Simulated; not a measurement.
# Calculated records

**Wurtzite SiC, size series (72 atoms): geometry optimisation**

The cell holds 72 atoms: 36 Si and 36 C. Its edges and angles: a = 9.228 Å, b = 9.228 Å, c = 10.096 Å, α = 90.0°, β = 90.0°, γ = 120.0°. It derives from SiC (wurtzite), repeated 3×3×2. wurtzite SiC (a = 3.076 A, c = 5.048 A), 3 x 3 x 2 conventional cells; ideal positions; then relaxed.

```yaml
method: Kohn-Sham DFT, r2SCAN, PAW (set soft_2), plane waves (and 1 further level or step)
program: unnamed code
settings_of_one_run: cutoff 500 eV, 1×1×1 k-mesh, Fermi-Dirac occupations, smearing width 0.025 eV, threads 4, repeats 1×1×1
cost: 4 runs, 89 s in all on 4 threads of Arm Neoverse V1, shared host (the runs of this entry)
notes: One k-point samples the zone, so gaps and level spacings can miss the band edges. The program’s warnings: structure snapped to symmetry.
energy_change_in_the_relaxation: -0.778 meV/atom
r_m_s_displacement: 0.006 Å
largest_displacement: 0.006 Å
free_energy_per_atom: -445.5399 eV/atom
density: 3.219 g/cm³
pressure: 0.5878 GPa
r_m_s_force_component: 0.00258 eV/Å
spacing_of_highest_filled_and_lowest_empty_level: 2.649 eV
wall_time_of_the_4_dft_runs: 89 s
```

Relaxation lowers the energy by 0.778 meV/atom and moves atoms by 0.006 Å r.m.s.; the r.m.s. force component goes from 0.14 to 0.0026 eV/Å, the pressure goes from 0.60 to 0.59 GPa, and the gap from 2.55 to 2.65 eV. By the final cutoffs no bond was broken or made. From the first step to the last the energy fell by 0.056 eV, and the largest move was 0.006 Å (C2, with 71 other atoms within 2 % of it).

[Logs are printed without paths, hosts, clocks, repeated set-up lines and the standing remarks that a program may print on its own settings, such as how far it seeks lower states.]

[Hosts, paths, dates, database ids (printed as entryN), source tags and the programs' standing remarks are cut or masked in the printed files.]
